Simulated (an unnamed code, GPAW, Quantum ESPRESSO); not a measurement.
# The valence band of KTaO3 as photoemission sees it, part 2 of 9

Aim: the valence spectrum of KTaO3 from He I to hard X-rays, and which orbitals make each feature.

unnamed code, Quantum ESPRESSO 7.5 and GPAW 26.7.0; DFT, PBE, plane-wave PAW, default files, scalar-relativistic (the session's first sound run).

So far: Starting point; Self-consistent run, DOS and bands.

**2. Self-consistent run, DOS and bands (continued)**

Window up to 13.1 eV. Shell moments, by row:

```
element  shell  occupied states an atom  centre of occupied part (eV)  rms width of occupied part (eV)  centre up to the window's top (eV)  rms width up to the window's top (eV)
     Ta     6s                   0.4868                        -11.49                            6.226                             -0.1407                                  11.29
     Ta    6p*                   0.2874                        -6.617                             6.37                               9.719                                  4.303
     Ta     5d                    2.916                        -5.976                            5.154                                2.71                                  6.749
      K     4s                   0.2067                        -10.72                            7.097                               6.953                                  7.474
      K     3p                    5.823                        -10.88                           0.4639                              -10.88                                 0.4639
      K    4p*                   0.2424                        -2.611                            1.271                               10.03                                  3.034
      O     2s                     1.71                         -16.1                             2.22                              -13.08                                  8.353
      O     2p                    4.965                        -2.395                            1.688                             -0.9706                                  3.934
```

Shapes are the site's partial DOS without matrix elements, which overweights lines from ligand s bands. Emission peaks, by row:

```
      line  energy (eV)  height (%)
Ta L-beta5       -3.479         100
       O K       -2.779       71.05
       O K       -1.029         100
```

The broadened DOS, unweighted empty DOS by E, zero at the valence-band maximum; read off at these points:

```
E (eV)  broadened DOS, unweighted empty DOS (states/eV/cell)
 1.500                                                4.6e-5
 1.750                                               0.00182
 2.000                                                0.0332
 2.250                                                 0.192
 2.500                                                 0.491
 2.750                                                 0.703
 3.000                                                 0.825
 3.250                                                 0.927
 3.500                                                  1.03
 3.750                                                  1.17
 4.000                                                  1.33
 4.250                                                  1.53
 4.500                                                  1.87
 4.750                                                  2.42
 5.000                                                  2.92
 5.046                                                  2.96
 5.250                                                  2.63
 5.500                                                  1.95
 5.750                                                  1.51
 6.000                                                  1.21
 6.250                                                 0.840
 6.500                                                 0.379
 6.750                                                 0.258
 7.000                                                 0.576
 7.250                                                 0.940
 7.500                                                  1.22
 7.750                                                  1.37
 8.000                                                  1.34
 8.250                                                  1.39
 8.500                                                  1.62
 8.750                                                  1.95
 9.000                                                  2.52
 9.250                                                  3.24
 9.500                                                  3.78
 9.750                                                  4.13
 9.846                                                  4.15
10.000                                                  3.89
10.250                                                  2.99
10.500                                                  3.02
10.750                                                  4.34
11.000                                                  5.44
11.250                                                  5.93
11.500                                                  4.95
11.750                                                  3.49
12.000                                                  2.53
12.250                                                  1.80
```

The spectra weight each projected shell by its atomic cross section (Dirac–Hartree–Slater) and angular factor, for linear light with the analyser at 0° from the polarisation. Broadening, on top of any smearing of the DOS itself: a Gaussian of 0.45 eV and a Lorentzian of 0.05 eV plus 0.05 times the binding energy (full widths), Fermi edge at 20 K. The files freeze Ta 4f, so the spectra stop above those lines. Curves are cut 10 eV under the photon energy, above any shell that the free atom's threshold puts out of reach, or at the lower edge of the window: 9.8 eV at 21.2 eV, 19 eV at 150 eV, 19 eV at 1486.7 eV and 19 eV at 5950 eV. A star in tables and legends marks shells that hold the states left over by the projection (0.6 % of the filled ones), a stand-in for orbitals that the files don't project on. Dipole terms alone, which is rough above 3 keV; no background, satellites or final-state effects.

Share of each shell in the spectrum's area (%), by photon energy:

```
shell  21.2 eV  150 eV  1486.7 eV  5950 eV
Ta 6s      0.0     0.1        0.9      4.2
Ta 5d     18.9     0.8       23.8     38.3
 K 3p      0.0    24.8       30.5     14.0
 O 2s      0.0    28.5       40.4     41.6
 O 2p     80.9    45.7        4.0      0.8
```

Cross sections used, in Mb an electron:

```
shell  21.2 eV  150 eV  1486.7 eV  5950 eV
Ta 6s    0.025  0.0056     2.3e-4   2.0e-5
Ta 5d      5.2  0.0093     0.0012   4.0e-5
 K 3p        -    0.13     8.2e-4   9.9e-6
 O 2s        -    0.15     9.4e-4   1.8e-5
 O 2p      2.7   0.098     6.3e-5   3.1e-7
```

At this lattice the functional leaves a pressure of 5.4 GPa, which widens the bands against the functional's own equilibrium. The starting moments died away, so the state found is non-magnetic.

**3. With spin–orbit coupling**

This step: DFT, PBE, plane-wave PAW, default files, with spin-orbit coupling (unnamed code).

Spin–orbit coupling splits and shifts levels of heavy atoms, so the bands are solved again with spinors.

Input file input.yaml:

```yaml
crystal:
  lattice:
    - [3.9883, 0.0, 0.0]
    - [0.0, 3.9883, 0.0]
    - [0.0, 0.0, 3.9883]
  atoms:
    - { symbol: Ta, position: [0.0, 0.0, 0.0], spin: 0.6, spin_axis: [0, 0, 1] }
    - { symbol: K, position: [0.5, 0.5, 0.5] }
    - { symbol: O, position: [0.0, 0.0, 0.5] }
    - { symbol: O, position: [0.0, 0.5, 0.0] }
    - { symbol: O, position: [0.5, 0.0, 0.0] }
magnetization:
  noncollinear: true
  spin_orbit: true
kpoints:
  mp_grid: { grid: [6, 6, 6] }
  band_path:
    path:
      - [[0.0, 0.0, 0.0], [0.0, 0.5, 0.0], [0.5, 0.5, 0.0], [0.0, 0.0, 0.0], [0.5, 0.5, 0.5], [0.0, 0.5, 0.0]]
      - [[0.5, 0.5, 0.5], [0.5, 0.5, 0.0]]
    npoints: 15
scf:
  occupations: { method: fermi_dirac, width: 0.02 }
  n_extra_bands: 28
hamiltonian:
  xc: pbe
  pseudopotentials: { kind: paw_fr }
output:
  forces: true
  stress: true
  dos:
    projected: true
    de: 0.05
    e_range: [-28, 12]
    nscf_kmesh: { grid: [12, 12, 12] }
    method: { smearing: { sigma: 0.08, scheme: gaussian } }
  fatbands: true
```

Run with:

```console
$ dft run input.yaml --threads 4 --pin off --max-ram 8192MiB --backend cpu --events-out ev --progress --plain --runs-dir out
```

Numbers of over 12 decimals in the logs are rounded to 6 here.

The program printed:

```text
Warning: output.stress: scf.convergence.dr2_threshold = 1e-7 eV (the SCF's general default) is looser than the 5e-10 eV advised for a printed stress (1e-10 eV for each atom of the cell: 5). What an SCF threshold leaves in a stress goes as its square root, and in the free energy as the threshold itself, and one threshold admits the most on a small cell: [figures from the program's tests cut] Set scf.convergence.dr2_threshold to 5e-10 eV or tighter. The threshold is an SCF's pass mark: one that does not reach it within its budget of iterations ends unconverged, or closes short of it on a stop that the run arms, and scf.convergence.dr2_threshold's page says what that costs each kind of run
[...]
Crystal: 5 atoms, lattice volume = 63.440 Å³
Basis set: ecut = 420 eV, 1237 PW (Γ), exchange–correlation on 54×54×54 points (8 copies of the dense FFT grid, shifted against one another)
Bands: 68, of which v1, the nominal top of the filled ones, is band 40 counted from 1 (39 counted from 0)
Symmetry: 8 space group operations + 8 with time reversal
[...]
k-points: 40 of 216 (time reversal used)
Projection manifold: j_resolved (fully-relativistic pseudo-atomic orbitals)
[...]
Starting moments: Σ|m| = 0.6 μB on 1 of 5 sites
[...]
SCF iter   1: F=—  HF=-13201.277329 eV  |F-HF|=—  |Δ(HF+E_count)|=         —  Δρ=5.78e-2  dr2=2.05e0  dr2_m=1.19e-1  ethr=3.10e-3  |M|=2.26e-4 ∫|m|=8.73e-2 μB  |m|>n=0.0e0 m-floor=0.0e0 τ_xc=0.0e0 mc-row=0.0e0  β_m=0.30  ⟨swp⟩=6.5  Hψ=13504  notcnv=0  defer=296
[...]
spin=Noncollinear: Resta preconditioning applied to the charge; magnetization (m_x, m_y, m_z) channels mix plain (no charge-response kernel on spin).
SCF iter   2: F=—  HF=-13200.947235 eV  |F-HF|=—  |Δ(HF+E_count)|=   3.30e-1  Δρ=4.00e-2  dr2=8.84e-1  dr2_m=5.99e-2  ethr=3.10e-3  |M|=1.06e-4 ∫|m|=7.31e-2 μB  |m|>n=0.0e0 m-floor=0.0e0 τ_xc=4.5e-6 mc-row=0.0e0  β_m=0.30  ⟨swp⟩=2.0  Hψ=3377  notcnv=0  defer=868
[...]
SCF iter   7: F=—  HF=-13200.769092 eV  |F-HF|=—  |Δ(HF+E_count)|=   1.05e-3  Δρ=3.81e-3  dr2=1.09e-5  dr2_m=2.11e-3  ethr=4.47e-7  |M|=2.10e-5 ∫|m|=2.42e-2 μB  |m|>n=0.0e0 m-floor=0.0e0 τ_xc=1.7e-6 mc-row=0.0e0  β_m=0.30  ⟨swp⟩=2.0  Hψ=3100  notcnv=0  defer=876
[...]
spin-set hold released at iteration 7 (site moments contracting): the magnetisation degrees of freedom join the quasi-Newton model from the next iteration; the mixer history was flushed
SCF iter   8: F=—  HF=-13200.769524 eV  |F-HF|=—  |Δ(HF+E_count)|=   4.32e-4  Δρ=2.77e-3  dr2=5.33e-6  dr2_m=1.11e-3  ethr=2.72e-8  |M|=1.43e-5 ∫|m|=1.92e-2 μB  |m|>n=0.0e0 m-floor=0.0e0 τ_xc=1.2e-6 mc-row=0.0e0  β_m=0.65  ⟨swp⟩=2.0  Hψ=4074  notcnv=0  defer=876
[...]
SCF iter  14: F=-13200.771606 eV  HF=-13200.771606 eV  |F-HF|=3.64e-12  |Δ(HF+E_count)|=  1.51e-10  Δρ=1.37e-7  dr2=1.15e-11  dr2_m=8.94e-13  ethr=1.00e-12  |M|=1.28e-9 ∫|m|=8.22e-7 μB  |m|>n=0.0e0 m-floor=0.0e0 τ_xc=1.8e-15 mc-row=0.0e0  ⟨swp⟩=2.0  Hψ=4519  notcnv=0
[...]
SCF 1 converged in 14 iterations: F = -13200.771606 eV  dr2 = 1.15e-11
[...]
NSCF: frozen V_eff on 92 k-points
[...]
SCF converged after 14 iterations
Magnetization: |M| = 0.0000 μB,  M = (+0.0000, +0.0000, -0.0000) μB
Absolute magnetization: 0.0000 μB (∫|m|, with the PAW one-centre terms)
  site 0: m = (+0.0000, +0.0000, -0.0000) μB, |m| = 0.0000 μB  (R = 0.82 Å)
  site 1: m = (-0.0000, +0.0000, +0.0000) μB, |m| = 0.0000 μB  (R = 1.16 Å)
  site 2: m = (+0.0000, -0.0000, +0.0000) μB, |m| = 0.0000 μB  (R = 0.82 Å)
  site 3: m = (-0.0000, +0.0000, +0.0000) μB, |m| = 0.0000 μB  (R = 0.82 Å)
  site 4: m = (-0.0000, +0.0000, +0.0000) μB, |m| = 0.0000 μB  (R = 0.82 Å)
Free energy (F): -13200.771606 eV
[...]
Internal energy: -13200.771606 eV  (E = F + TS)
E sigma→0 (E₀):  -13200.771606 eV
Fermi energy:    9.844858 eV
[...]
--- Stress (GPa, compression-positive) ---
        5.204454       0.000000       0.000000
        0.000000       5.204454       0.000000
        0.000000       0.000000       5.204450
  P = ⅓ Tr σ = 5.2045 GPa (52.045 kbar)
--- Band table (eV; the first three rows and the last of 40) ---
  k-point 0: bands = [... 36 lower, 8.2406, 8.2406, 8.2406, 8.2406, 10.8740, 10.8740, 10.8740, 10.8740, ... 24 higher]
  k-point 1: bands = [... 36 lower, 8.0058, 8.0058, 8.1376, 8.1376, 11.0115, 11.0115, 11.6747, 11.6747, ... 24 higher]
  k-point 2: bands = [... 36 lower, 7.9139, 7.9139, 8.0631, 8.0631, 11.1128, 11.1128, 13.0364, 13.0364, ... 24 higher]
  k-point 39: bands = [... 36 lower, 8.7927, 8.7927, 8.7927, 8.7927, 15.1521, 15.1521, 15.1521, 15.1521, ... 24 higher]
```

It took 3 min on 4 threads of Arm Neoverse N1, shared host; peak memory 1.1 GiB.

This step gave:

| Item | Value |
| --- | --- |
| free energy | -13200.7716 eV |
| Fermi energy | 9.845 eV |
| symmetry operations | 8 |
| pressure | 5.204 GPa |
| gap on the k-mesh | 2.081 eV |
| share of occupied states in no projected shell | 0.0061 of the occupied states in the window |
| gap on the path | 2.081 eV |
| least direct gap on the path | 2.633 eV |

Electronic bands along the path, in eV, zero at the valence-band maximum; v1 is the highest filled band, c1 the lowest empty one:

```
          point     v4     v3     v2     v1    c1    c2    c3    c4
              Γ  -0.55  -0.55  -0.55  -0.55  2.08  2.08  2.08  2.08
0.47 of the way  -0.83  -0.83  -0.69  -0.69  2.26  2.26  3.44  3.44
              X  -0.91  -0.91  -0.76  -0.76  2.36  2.36  4.92  4.92
0.47 of the way  -1.35  -1.35  -0.61  -0.61  3.64  3.64  5.03  5.03
              M  -1.40  -1.40  -0.05  -0.05  4.94  4.94  5.20  5.20
0.47 of the way  -1.29  -1.29  -0.61  -0.61  3.74  3.74  4.00  4.00
              Γ  -0.55  -0.55  -0.55  -0.55  2.08  2.08  2.08  2.08
0.53 of the way  -0.76  -0.76  -0.51  -0.51  4.56  4.56  4.69  4.69
              R   0.00   0.00   0.00   0.00  6.36  6.36  6.36  6.36
0.47 of the way  -0.59  -0.59  -0.38  -0.38  4.78  4.78  5.54  5.54
              X  -0.91  -0.91  -0.76  -0.76  2.36  2.36  4.92  4.92
      jump to R   0.00   0.00   0.00   0.00  6.36  6.36  6.36  6.36
0.53 of the way  -0.61  -0.61  -0.03  -0.03  5.44  5.44  5.68  5.68
              M  -1.40  -1.40  -0.05  -0.05  4.94  4.94  5.20  5.20
```

Of the projections kept (Ta s, Ta d, K s, K p, O p, not projected), the largest for each band there; the rest of the weight can lie on other orbitals:

```
point        v4        v3        v2        v1         c1         c2         c3         c4
    Γ  O p 0.97  O p 0.97  O p 0.97  O p 0.97  Ta d 0.99  Ta d 0.99  Ta d 0.99  Ta d 0.99
    X  O p 0.98  O p 0.98  O p 0.97  O p 0.97  Ta d 0.99  Ta d 0.99  Ta d 0.68  Ta d 0.68
    M  O p 0.96  O p 0.96  O p 0.99  O p 0.99  Ta d 0.68  Ta d 0.68  Ta d 0.69  Ta d 0.69
    Γ  O p 0.97  O p 0.97  O p 0.97  O p 0.97  Ta d 0.99  Ta d 0.99  Ta d 0.99  Ta d 0.99
    R  O p 1.00  O p 1.00  O p 1.00  O p 1.00  Ta d 0.59  Ta d 0.59  Ta d 0.59  Ta d 0.59
    X  O p 0.98  O p 0.98  O p 0.97  O p 0.97  Ta d 0.99  Ta d 0.99  Ta d 0.68  Ta d 0.68
```

This run's widths, added to any smearing of the DOS itself: Gaussian 0.3 eV, Lorentzian 0.1 eV. The intensity by binding energy, zero at the valence-band maximum; values in % of the maximum within 13 eV:

```
binding energy (eV)  21.2 eV  150 eV  1486.7 eV  8047.8 eV
                 -1    0.796   0.342     0.0847      0.156
                  0     19.9    8.95       1.02      0.708
                  1     98.7    43.3       6.89       9.51
                  2     38.7    14.9       5.18       12.2
                  3     81.3    25.8       16.5       44.1
                  4     60.6    18.1       13.9       38.7
                  5     28.4    8.44       6.82       20.8
                  6     1.80   0.597      0.458       1.31
                  7    0.454   0.224      0.175      0.367
                  8    0.242   0.219      0.190      0.294
                  9    0.156   0.375      0.356      0.432
                 10        -    1.78       1.76       1.83
                 11        -    77.6       77.7       78.2
                 12        -   0.930      0.930       1.02
                 13        -   0.327      0.333      0.459
                 14        -   0.292      0.314      0.548
                 15        -   0.687      0.774       1.53
                 16        -    39.3       43.6       86.4
                 17        -    25.8       32.6       75.0
                 18        -   0.751      0.906       2.06
                 19        -   0.199      0.234      0.502
```

Spectra as before, but with a recipe of its own (widths, and in some runs the light), which changes peak heights and what is resolved: Gaussian 0.3 eV, Lorentzian 0.1 eV plus 0 times the binding energy, unpolarised light, analyser at 60°, Fermi edge at 77 K; some photon energies differ too.

Side by side:

```
                         quantity  this run  base run  difference
             gap on the path (eV)    2.0813    2.2216      -0.140
least direct gap on the path (eV)    2.6334    2.8325      -0.199
           gap on the k-mesh (eV)    2.0813    2.2216      -0.140
```

The two runs differ clearly in the least direct gap on the path: 2.63 eV against 2.83 eV.

At this level the gap is 2.08 eV on the path. The starting moments have collapsed: the run ends non-magnetic.

(Part 2 of 9 ends here.)

[Logs are printed without paths, hosts, clocks, repeated set-up lines and the standing remarks that a program may print on its own settings, such as how far it seeks lower states.]

[Hosts, paths, dates, database ids (printed as entryN), source tags and the programs' standing remarks are cut or masked in the printed files.]

[Maps of the electrostatic potential energy from the unnamed code leave out the sawtooth potential of an applied field or a dipole correction, so their vacuum need not be flat; work functions include it.]

[Peak lists hold at most the 14 tallest peaks of each spectrum; further lines can be left out.]
